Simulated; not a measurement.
# Simulated STM of Nb(110)-(rectangular two-atom cell)-N, shortbridge site, part 3 of 3

Wanted: filled- and empty-state images of Nb(110)-(rectangular two-atom cell)-N, shortbridge site.

Plane-wave DFT, LDA, built-in PAW (the session's first sound run).

So far, work function, upper face (eV): step 2 (relaxation) 5.82; step 3 (band densities for the images) 5.82.

## 4. Another functional: hamiltonian.xc = "r2scan"

This step: plane-wave DFT, r2SCAN, built-in PAW; Tersoff-Hamann images, but for the change named below.

The geometry is kept and the functional is r2SCAN; other changes against the main runs: but for the change named below files and cutoff 420 → 500.

Input file input.yaml:

```yaml
crystal:
  lattice:
    - [4.6669047558, 0.0, 0.0]
    - [0.0, 3.3, 0.0]
    - [0.0, 0.0, 25.924291904]
  atoms:
    - { symbol: Nb, position: [0.0, 0.0, 0.3278778079] }
    - { symbol: Nb, position: [0.5, 0.5, 0.3278778079] }
    - { symbol: Nb, position: [0.0, 0.5, 0.4178880726] }
    - { symbol: Nb, position: [0.5, 0.0, 0.4178880726] }
    - { symbol: Nb, position: [-0.000609883, 0.0071439023, 0.5044178678] }
    - { symbol: Nb, position: [0.500609883, 0.4928560977, 0.5044178678] }
    - { symbol: Nb, position: [-0.0023375955, 0.5044151635, 0.5920759313] }
    - { symbol: Nb, position: [0.5023375955, -0.0044151635, 0.5920759313] }
    - { symbol: "N", position: [0.25, 0.25, 0.6387067011] }
kpoints:
  mp_grid: { grid: [14, 18, 1] }
hamiltonian:
  xc: r2scan
scf:
  occupations: { method: fermi_dirac, width: 0.05 }
  convergence: { dr2_threshold: 1.0e-09 }
  n_extra_bands: 20
efield:
  axis: 3
  dipole_correction: true
  ramp_position: 0.97
  ramp_width: 0.06
output:
  band_densities: [{ e_range: [-1.0, 0] }, { e_range: [0, 1.0] }]
  write_potential: true
  write_density: true
  volumetric_format: npy
```

Launch:

```
$ dft run input.yaml --threads 4 --pin off --max-ram 6144MiB --backend cpu --events-out ev --progress --plain --runs-dir out
```

Numbers of over 12 decimals in the logs are rounded to 6 here.

The log of the run:

```text
[...]
Crystal: 9 atoms, lattice volume = 399.254 Å³
Basis set: ecut = 500 eV, 10099 PW (Γ), exchange–correlation on 144×100×768 points (64 copies of the dense FFT grid, shifted against one another)
Bands: 75, of which v1, the nominal top of the filled ones, is band 55 counted from 1 (54 counted from 0)
Symmetry: 2 space group operations
[...]
k-points: 128 of 252
[...]
SCF iter   1: F=—  HF=-36890.737938 eV  |F-HF|=—  |Δ(HF+E_count)|=         —  Δρ=1.14e-2  dr2=5.91e0  dr2_τ=2.36e-1  ethr=1.77e-3  p=-0.088 e·Å  D=-4.00e-2 V/Å  ΔV_dip=1.04 eV  dr2_dipole=2.19e-3  V_vac-E_F(+/−)=5.93/4.89 eV  ⟨swp⟩=7.9  Hψ=45358  notcnv=0  defer=598
[...]
SCF iter  11: F=-36890.555747 eV  HF=-36890.555747 eV  |F-HF|=8.44e-10  |Δ(HF+E_count)|=   2.04e-9  Δρ=1.41e-7  dr2=2.85e-10  dr2_τ=8.79e-12  ethr=1.00e-12  p=-0.077 e·Å  D=-3.49e-2 V/Å  ΔV_dip=0.90 eV  dr2_dipole=2.39e-11  V_vac-E_F(+/−)=5.57/4.67 eV  ⟨swp⟩=13.9  Hψ=35539  notcnv=0
SCF 1 converged in 11 iterations: F = -36890.555747 eV  dr2 = 2.85e-10
[...]
SCF converged after 11 iterations
Free energy (F): -36890.555747 eV
[...]
Internal energy: -36890.478636 eV  (E = F + TS)
E sigma→0 (E₀):  -36890.517191 eV
Entropy (-TS):   -0.077112 eV (-8.568 meV/atom)
Fermi energy:    3.482982 eV
Dipole field:    D = -0.034867 V/Å  (p = -0.076931 e·Å, saw-weighted, corrected)
Work function:   Φ+ = 5.5715 eV   Φ− = 4.6676 eV
[...]
--- Band table (eV; the first three rows and the last of 128) ---
  k-point 0: bands = [... 51 lower, 3.3661, 3.5468, 3.7285, 3.8269, 4.1174, 4.4998, 4.9404, 5.3901, ... 16 higher]
  k-point 1: bands = [... 51 lower, 3.3807, 3.5624, 3.6278, 3.8374, 4.2239, 4.4220, 4.8505, 5.1472, ... 16 higher]
  k-point 2: bands = [... 51 lower, 3.3015, 3.3978, 3.5042, 3.8691, 4.2294, 4.2971, 4.7205, 4.9377, ... 16 higher]
  k-point 127: bands = [... 51 lower, 3.3239, 3.8190, 3.8715, 4.1642, 4.6339, 5.2614, 5.2943, 6.2324, ... 16 higher]
--- Band densities, each state counted as filled ---
  window                                       electrons  max residual (eV)  cut levels
  e_range: [-1, 0]                             11.111111             5.5e-6           0
  e_range: [0, 1]                               6.992063             4.5e-4           0
```

The job ended after 3.6 min (4 threads of Arm Neoverse V2, shared host; peak memory 5.2 GiB).

This step gave:

```yaml
energy_at_zero_smearing: -36890.5172 eV
work_function_upper_face: 5.571 eV
work_function_lower_face: 4.668 eV
dipole_along_the_normal: -0.07693 e·Å
decay_constant_at_minus_1_v: 1.407 Å⁻¹
decay_constant_at_plus_1_v: 1.232 Å⁻¹
step_between_the_vacuum_levels: 0.9039 eV
```

Tip height over the top atom over a1 and a2. Constant current at the density 1.027e-05 e/Å^3, sample bias -1 V.

Ten even steps from '0' (2.87 Å) to '9' (3.17 Å):
```
123455544333222211
112334433322222111
001122222222222110
000011111112222110
000000000111222110
000000000011222211
000000000001122211
111110000001122221
222221100001122222
233333211111122222
344444322111122223
445555443211222233
456676654322222334
567777764322222334
567888765432222334
678999876533222334
678999986543222344
678999987543322334
678999987643322334
578999987643322334
567899987644322234
467889887543322223
456788876543322223
345677766543322222
234566655433322222
```
Columns: a1 from 0 to 0.944; rows upwards: a2 from 0 to 0.96.

Tip height over the top atom over a1 and a2. Constant current at the density 2.876e-05 e/Å^3, sample bias +1 V.

Ten even steps from '_' (2.83 Å) to '@' (3.08 Å):
```
++==--------==++**##%%%%@@@@@@%%##**
++--::::::::--==++**##%%@@@@@@%%##**
++--::......::--++**##%%@@@@@@@@%%**
++--::..____..--==**##%%@@@@@@@@%%**
++--::______..::==**##%%@@@@@@@@%%##
++--::________::==++##%%@@@@@@@@%%##
++==::..______::--++##%%@@@@@@@@%%##
**==::..______::--++**%%@@@@@@@@%%##
**++--::..__..::--++**%%@@@@@@@@%%##
**++==--::....::--++**##@@@@@@@@%%##
**++==----::::----++**##%%@@@@@@%%%%
##**++====------==++**##%%@@@@@@%%%%
##**++++==========++**##%%@@@@@@%%%%
##******++++++==++++**##%%%%@@%%%%##
##**********++++++++**##%%%%%%%%%%##
####************++****##%%%%%%%%%%##
############**********##%%%%%%%%%%##
##**##########******####%%%%%%%%####
******##########****####%%%%%%%%####
********################%%%%%%%%####
**********############%%%%%%%%%%##**
**++++**********######%%%%%%%%%%##**
++++++++++********####%%%%@@%%%%##**
++======++++++****##%%%%@@@@%%%%##**
++==----====++++**##%%%%@@@@@@%%##**
```
Columns: a1 from 0 to 0.944; rows upwards: a2 from 0 to 0.96.

The work function comes to 5.57 eV, -0.25 eV from the first level.

## 5. Another functional: hamiltonian.xc = "rpbe"

This step: plane-wave DFT, RPBE, built-in PAW; Tersoff-Hamann images, but for the change named below.

The geometry is kept and the functional is RPBE; other changes against the main runs: but for the change named below files.

Edit input.yaml of step 4 so:

```diff
@@ -18,3 +18,3 @@
 hamiltonian:
-  xc: r2scan
+  xc: rpbe
 scf:
```

The log of the run:

```text
[...]
Crystal: 9 atoms, lattice volume = 399.254 Å³
Basis set: ecut = 420 eV, 7859 PW (Γ)
Bands: 75, of which v1, the nominal top of the filled ones, is band 55 counted from 1 (54 counted from 0)
Symmetry: 2 space group operations
[...]
k-points: 128 of 252
[...]
SCF iter   1: F=—  HF=-36856.154406 eV  |F-HF|=—  |Δ(HF+E_count)|=         —  Δρ=1.01e-2  dr2=6.01e0  ethr=1.77e-3  p=-0.088 e·Å  D=-4.00e-2 V/Å  ΔV_dip=1.04 eV  dr2_dipole=3.45e-2  V_vac-E_F(+/−)=5.86/4.82 eV  ⟨swp⟩=7.9  Hψ=44250  notcnv=0  defer=540
[...]
SCF iter  11: F=-36855.955366 eV  HF=-36855.955366 eV  |F-HF|=5.53e-10  |Δ(HF+E_count)|=   5.46e-9  Δρ=1.96e-7  dr2=3.68e-10  ethr=1.00e-12  p=-0.076 e·Å  D=-3.42e-2 V/Å  ΔV_dip=0.89 eV  dr2_dipole=1.34e-11  V_vac-E_F(+/−)=5.33/4.44 eV  ⟨swp⟩=13.1  Hψ=35095  notcnv=0
SCF 1 converged in 11 iterations: F = -36855.955366 eV  dr2 = 3.68e-10
[...]
SCF converged after 11 iterations
Free energy (F): -36855.955366 eV
[...]
Internal energy: -36855.872927 eV  (E = F + TS)
E sigma→0 (E₀):  -36855.914147 eV
Entropy (-TS):   -0.082439 eV (-9.160 meV/atom)
Fermi energy:    3.669418 eV
Dipole field:    D = -0.034240 V/Å  (p = -0.075547 e·Å, saw-weighted, corrected)
Work function:   Φ+ = 5.3313 eV   Φ− = 4.4436 eV
[...]
--- Band table (eV; the first three rows and the last of 128) ---
  k-point 0: bands = [... 51 lower, 3.5595, 3.6898, 3.8836, 3.9673, 4.2354, 4.6274, 5.0975, 5.4332, ... 16 higher]
  k-point 1: bands = [... 51 lower, 3.5667, 3.7153, 3.7990, 3.9618, 4.3387, 4.5598, 5.0057, 5.2040, ... 16 higher]
  k-point 2: bands = [... 51 lower, 3.5062, 3.5681, 3.6564, 3.9965, 4.3636, 4.4463, 4.8653, 5.0106, ... 16 higher]
  k-point 127: bands = [... 51 lower, 3.5494, 4.0214, 4.0749, 4.3529, 4.8025, 5.4327, 5.4679, 6.2386, ... 16 higher]
--- Band densities, each state counted as filled ---
  window                                       electrons  max residual (eV)  cut levels
  e_range: [-1, 0]                             11.817460             6.3e-6           0
  e_range: [0, 1]                               7.357143             4.7e-4           0
```

The job ended after 1.9 min (4 threads; peak memory 3.7 GiB; 7.4 min of CPU time).

Numbers from this step:

```
energy at zero smearing        : -36855.9141 eV
work function, upper face      : 5.331 eV
work function, lower face      : 4.444 eV
dipole along the normal        : -0.07555 e·Å
decay constant at -1 V         : 1.364 Å⁻¹
decay constant at +1 V         : 1.182 Å⁻¹
step between the vacuum levels : 0.8876 eV
```

Tip height over the top atom over a1 and a2. Constant current at the density 1.490e-05 e/Å^3, sample bias -1 V.

Ten even steps from '0' (2.88 Å) to '9' (3.19 Å):
```
1234554432211111
1123343322111100
0012222221111100
0001111111111100
0000000000111100
0000000000011100
0000000000011110
1111110000011111
2222221000011111
2334332110011112
3445543211111122
4566654321111223
4567775432111223
5678876542211234
5788987643212234
5789998653222234
5789998754222234
5789998754322234
5789998754322224
5689998754322223
4678988754322123
4567887654321122
3457776543221112
2345666543221111
```
Columns: a1 from 0 to 0.938; rows upwards: a2 from 0 to 0.958.

Tip height over the top atom over a1 and a2. Constant current at the density 4.449e-05 e/Å^3, sample bias +1 V.

Values in Å, 22 rows by 16 columns, each cell a mean:
```
2.97 2.95 2.93 2.93 2.94 2.95 2.96 2.98 3.01 3.03 3.04 3.05 3.05 3.04 3.02 3.00
2.96 2.94 2.92 2.91 2.91 2.92 2.95 2.97 3.00 3.02 3.04 3.05 3.05 3.04 3.02 3.00
2.96 2.93 2.90 2.89 2.89 2.90 2.93 2.96 2.99 3.02 3.04 3.05 3.06 3.05 3.03 3.00
2.97 2.93 2.90 2.87 2.87 2.88 2.91 2.95 2.98 3.01 3.04 3.05 3.06 3.05 3.03 3.00
2.97 2.93 2.89 2.87 2.86 2.87 2.90 2.94 2.98 3.01 3.04 3.05 3.06 3.05 3.03 3.01
2.97 2.94 2.90 2.87 2.86 2.87 2.89 2.93 2.97 3.01 3.03 3.05 3.06 3.05 3.04 3.01
2.98 2.95 2.91 2.88 2.87 2.87 2.89 2.93 2.97 3.00 3.03 3.05 3.06 3.05 3.04 3.01
2.99 2.96 2.93 2.90 2.89 2.89 2.90 2.93 2.96 3.00 3.03 3.05 3.06 3.05 3.04 3.02
3.00 2.97 2.94 2.92 2.91 2.91 2.91 2.94 2.96 3.00 3.02 3.04 3.05 3.05 3.04 3.02
3.00 2.98 2.96 2.95 2.93 2.93 2.93 2.94 2.97 3.00 3.02 3.04 3.05 3.05 3.04 3.03
3.01 3.00 2.98 2.97 2.96 2.95 2.95 2.96 2.97 3.00 3.02 3.04 3.05 3.05 3.04 3.03
3.02 3.01 3.00 2.99 2.98 2.97 2.97 2.97 2.98 3.00 3.02 3.03 3.04 3.04 3.04 3.03
3.02 3.01 3.01 3.01 3.00 2.99 2.99 2.98 2.99 3.00 3.02 3.03 3.04 3.04 3.04 3.03
3.02 3.02 3.02 3.02 3.02 3.01 3.00 3.00 3.00 3.01 3.02 3.03 3.04 3.04 3.03 3.03
3.02 3.02 3.02 3.03 3.03 3.02 3.01 3.01 3.00 3.01 3.02 3.03 3.04 3.04 3.03 3.02
3.02 3.02 3.02 3.03 3.03 3.03 3.02 3.01 3.01 3.02 3.02 3.03 3.03 3.03 3.03 3.02
3.01 3.01 3.02 3.03 3.03 3.03 3.02 3.02 3.02 3.02 3.03 3.03 3.03 3.03 3.02 3.02
3.01 3.01 3.01 3.02 3.03 3.03 3.02 3.02 3.02 3.02 3.03 3.03 3.04 3.03 3.02 3.01
3.00 3.00 3.00 3.01 3.02 3.02 3.02 3.02 3.02 3.03 3.03 3.04 3.04 3.03 3.02 3.01
2.99 2.98 2.99 3.00 3.00 3.01 3.01 3.01 3.02 3.03 3.04 3.04 3.04 3.03 3.02 3.00
2.98 2.97 2.97 2.98 2.98 2.99 3.00 3.01 3.02 3.03 3.04 3.04 3.04 3.03 3.02 3.00
2.97 2.96 2.95 2.95 2.96 2.97 2.98 3.00 3.01 3.03 3.04 3.05 3.05 3.04 3.02 3.00
```
Columns: a1 from 0 to 0.938; rows upwards: a2 from 0 to 0.958.

The work function comes to 5.33 eV, -0.49 eV from the first level.

## 6. A changed input

This step: plane-wave DFT, LDA, built-in PAW; Tersoff-Hamann images.

A run with a changed input: it repeats the earlier run that gave the images with kpoints.mp_grid.grid from [14, 18, 1] to [3, 5, 1]; its output block differs too.

Edit input.yaml of step 5 so:

```diff
@@ -16,5 +16,5 @@
 kpoints:
-  mp_grid: { grid: [14, 18, 1] }
+  mp_grid: { grid: [3, 5, 1] }
 hamiltonian:
-  xc: rpbe
+  xc: lda
 scf:
```

The log of the run:

```text
[...]
Crystal: 9 atoms, lattice volume = 399.254 Å³
Basis set: ecut = 420 eV, 7859 PW (Γ)
Bands: 75, of which v1, the nominal top of the filled ones, is band 55 counted from 1 (54 counted from 0)
Symmetry: 2 space group operations
[...]
k-points: 8 of 15
[...]
SCF iter   1: F=—  HF=-35910.964695 eV  |F-HF|=—  |Δ(HF+E_count)|=         —  Δρ=1.16e-2  dr2=5.64e0  ethr=1.77e-3  p=-0.088 e·Å  D=-4.00e-2 V/Å  ΔV_dip=1.04 eV  dr2_dipole=6.15e-2  V_vac-E_F(+/−)=6.19/5.15 eV  ⟨swp⟩=8.1  Hψ=2875  notcnv=0  defer=31
[...]
SCF iter  10: F=-35910.756718 eV  HF=-35910.756718 eV  |F-HF|=8.00e-10  |Δ(HF+E_count)|=   8.74e-9  Δρ=2.51e-7  dr2=2.80e-10  ethr=1.00e-12  p=-0.082 e·Å  D=-3.70e-2 V/Å  ΔV_dip=0.96 eV  dr2_dipole=8.24e-13  V_vac-E_F(+/−)=5.79/4.83 eV  ⟨swp⟩=13.5  Hψ=2240  notcnv=0
SCF 1 converged in 10 iterations: F = -35910.756718 eV  dr2 = 2.80e-10
[...]
SCF converged after 10 iterations
Free energy (F): -35910.756718 eV
[...]
Internal energy: -35910.676834 eV  (E = F + TS)
E sigma→0 (E₀):  -35910.716776 eV
Entropy (-TS):   -0.079884 eV (-8.876 meV/atom)
Fermi energy:    3.270197 eV
Dipole field:    D = -0.037008 V/Å  (p = -0.081655 e·Å, saw-weighted, corrected)
Work function:   Φ+ = 5.7919 eV   Φ− = 4.8325 eV
[...]
--- Band table (eV; the first three rows and the last of 8) ---
  k-point 0: bands = [... 51 lower, 3.1428, 3.2552, 3.4474, 3.5424, 3.7978, 4.2051, 4.7014, 4.9865, ... 16 higher]
  k-point 1: bands = [... 51 lower, 2.6724, 2.8963, 3.0837, 3.4148, 3.5933, 3.8145, 4.2086, 4.7415, ... 16 higher]
  k-point 2: bands = [... 51 lower, 2.5604, 2.6173, 2.7213, 2.8945, 3.1181, 3.2854, 3.6472, 3.7399, ... 16 higher]
  k-point 7: bands = [... 51 lower, 2.6295, 2.7837, 2.8711, 2.9466, 3.2291, 3.4332, 3.5977, 4.1866, ... 16 higher]
--- Band densities, each state counted as filled ---
  window                                       electrons  max residual (eV)  cut levels
  e_range: [-1, 0]                             11.333333             6.1e-6           0
  e_range: [0, 1]                               8.533333             1.4e-4           0
```

It took 7 s on 4 threads; peak memory 0.92 GiB.

```tsv
quantity	this run	earlier run	difference
work function, upper face (eV)	5.792	5.819	-0.027
work function, lower face (eV)	4.832	4.819	0.013
dipole along the normal (e·Å)	-0.08166	-0.08510	0.0034
decay constant at -1 V (Å⁻¹)	1.425	1.422	0.0031
corrugation at -1 V, setpoint from 3 Å (Å)	0.3160	0.2968	0.019
decay constant at +1 V (Å⁻¹)	1.242	1.252	-0.0098
corrugation at +1 V, setpoint from 3 Å (Å)	0.2313	0.1955	0.036
```

What moves beyond 0.01 in its unit (for the dipole 0.5 % and 5e-5 e·Å, for corrugations under 0.1 Å a tenth of their size): dipole along the normal (+0.00344 e·Å), corrugation at +1 V, setpoint from 3 Å (+0.0359 Å), work function, upper face (-0.0275 eV), corrugation at -1 V, setpoint from 3 Å (+0.0193 Å) and work function, lower face (+0.013 eV).

The change shows in the results, which are not taken further.

## 7. Varying the input

Another changed input: it repeats the earlier run that gave the images with efield.amplitude to 0.3 and efield.dipole_correction from true to false; its output block differs too.

Edit input.yaml of step 6 so:

```diff
@@ -16,3 +16,3 @@
 kpoints:
-  mp_grid: { grid: [3, 5, 1] }
+  mp_grid: { grid: [14, 18, 1] }
 hamiltonian:
@@ -25,5 +25,6 @@
   axis: 3
-  dipole_correction: true
+  dipole_correction: false
   ramp_position: 0.97
   ramp_width: 0.06
+  amplitude: 0.3
 output:
```

The log of the run:

```text
[...]
Crystal: 9 atoms, lattice volume = 399.254 Å³
Basis set: ecut = 420 eV, 7859 PW (Γ)
Bands: 75, of which v1, the nominal top of the filled ones, is band 55 counted from 1 (54 counted from 0)
Symmetry: 2 space group operations
[...]
k-points: 128 of 252
[...]
SCF iter   1: F=—  HF=-35913.800481 eV  |F-HF|=—  |Δ(HF+E_count)|=         —  Δρ=3.56e-2  dr2=2.01e2  ethr=1.77e-3  p=-0.088 e·Å  V_vac-E_F(+/−)=9.48/2.46 eV  ⟨swp⟩=8.8  Hψ=47766  notcnv=0  defer=702
[...]
SCF iter  11: F=-35910.842519 eV  HF=-35910.842519 eV  |F-HF|=1.30e-9  |Δ(HF+E_count)|=   6.62e-9  Δρ=4.02e-7  dr2=7.26e-10  ethr=1.00e-12  p=0.329 e·Å  V_vac-E_F(+/−)=9.12/2.66 eV  ⟨swp⟩=15.3  Hψ=40376  notcnv=0
SCF 1 converged in 11 iterations: F = -35910.842519 eV  dr2 = 7.26e-10
[...]
SCF converged after 11 iterations
Free energy (F): -35910.842519 eV
[...]
Internal energy: -35910.759828 eV  (E = F + TS)
E sigma→0 (E₀):  -35910.801173 eV
Entropy (-TS):   -0.082691 eV (-9.188 meV/atom)
Fermi energy:    2.933403 eV
Dipole field:    D = 0.149275 V/Å  (p = 0.329364 e·Å, saw-weighted)
Work function:   not extracted (applied field tilts the vacuum); planar V_es + V_field profile in the machine report
[...]
--- Band table (eV; the first three rows and the last of 128) ---
  k-point 0: bands = [... 51 lower, 2.8404, 2.9354, 3.1277, 3.2118, 3.4819, 3.8998, 4.3566, 4.6677, ... 16 higher]
  k-point 1: bands = [... 51 lower, 2.8200, 2.9722, 3.0423, 3.2093, 3.5881, 3.8309, 4.2621, 4.4483, ... 16 higher]
  k-point 2: bands = [... 51 lower, 2.7431, 2.8288, 2.9057, 3.2433, 3.6206, 3.7127, 4.1128, 4.2660, ... 16 higher]
  k-point 127: bands = [... 51 lower, 2.8278, 3.3069, 3.3576, 3.6269, 4.0822, 4.7229, 4.7588, 5.4878, ... 16 higher]
--- Band densities, each state counted as filled ---
  window                                       electrons  max residual (eV)  cut levels
  e_range: [-1, 0]                             11.753968             6.5e-6           0
  e_range: [0, 1]                               7.515873             4.8e-4           0
```

The job ended after 1.9 min (4 threads; peak memory 3.7 GiB; 7.6 min of CPU time).

```tsv
quantity	this run	earlier run	difference
dipole along the normal (e·Å)	0.3294	-0.08510	0.41
decay constant at -1 V (Å⁻¹)	1.581	1.422	0.16
corrugation at -1 V, setpoint from 3 Å (Å)	0.3035	0.2968	0.0068
decay constant at +1 V (Å⁻¹)	1.430	1.252	0.18
corrugation at +1 V, setpoint from 3 Å (Å)	0.1786	0.1955	-0.017
```

The applied field differs between the two, so the dipoles differ in any case.

With the dipole correction off, the periodic images add a field of their own to the typed one.

Besides the dipole, what moves beyond 0.01 in its unit (for the dipole 0.5 % and 5e-5 e·Å, for corrugations under 0.1 Å a tenth of their size): decay constant at +1 V (+0.178 Å⁻¹), decay constant at -1 V (+0.16 Å⁻¹) and corrugation at +1 V, setpoint from 3 Å (-0.0168 Å).

These numbers are not those of the isolated slab.

## 8. Summary of results

| Property | Result |
| --- | --- |
| work function | 5.82 eV |
| filled states, sample bias -0.3 V, setpoint the mean density at 3 Å | corrugation 0.34 Å, highest over N |
| filled states, sample bias -0.3 V, setpoint the mean density at 4.5 Å | corrugation 0.13 Å, highest over N |
| filled states, sample bias -1 V, setpoint the mean density at 3 Å | corrugation 0.30 Å, highest over N |
| filled states, sample bias -1 V, setpoint the mean density at 4.5 Å | corrugation 0.12 Å, highest over N |
| filled states, sample bias -2 V, setpoint the mean density at 3 Å | corrugation 0.29 Å, highest over N |
| filled states, sample bias -2 V, setpoint the mean density at 4.5 Å | corrugation 0.12 Å, highest over N |
| empty states, sample bias +0.3 V, setpoint the mean density at 3 Å | corrugation 0.30 Å, highest 1.4 Å off the nearest upper atom (Nb) |
| empty states, sample bias +0.3 V, setpoint the mean density at 4.5 Å | corrugation 0.20 Å, highest 1.4 Å off the nearest upper atom (Nb) |
| empty states, sample bias +1 V, setpoint the mean density at 3 Å | corrugation 0.20 Å, highest 1.4 Å off the nearest upper atom (Nb) |
| empty states, sample bias +1 V, setpoint the mean density at 4.5 Å | corrugation 0.10 Å, highest 1.4 Å off the nearest upper atom (Nb) |
| empty states, sample bias +2 V, setpoint the mean density at 3 Å | corrugation 0.19 Å, highest 1.4 Å off the nearest upper atom (Nb) |
| empty states, sample bias +2 V, setpoint the mean density at 4.5 Å | corrugation 0.12 Å, highest 1.4 Å off the nearest upper atom (Nb) |

What this shows: The bright spots lie over N in the filled states and over a site between the upper atoms in the empty states, with corrugations from 0.10 to 0.34 Å. Between 3 and 5 Å the density falls as exp(−2κz) with κ from 1.25 to 1.44 Å⁻¹, so the current drops by a factor of 12 to 18 per ångström. The Tersoff-Hamann model takes an s-wave tip and leaves out forces between tip and sample. The in-plane cell was held at the value typed in, not relaxed. Spin-orbit coupling is left out.

[Logs are printed without paths, hosts, clocks, repeated set-up lines and the standing remarks that a program may print on its own settings, such as how far it seeks lower states.]

[Hosts, paths, dates, database ids (printed as entryN), source tags and the programs' standing remarks are cut or masked in the printed files.]
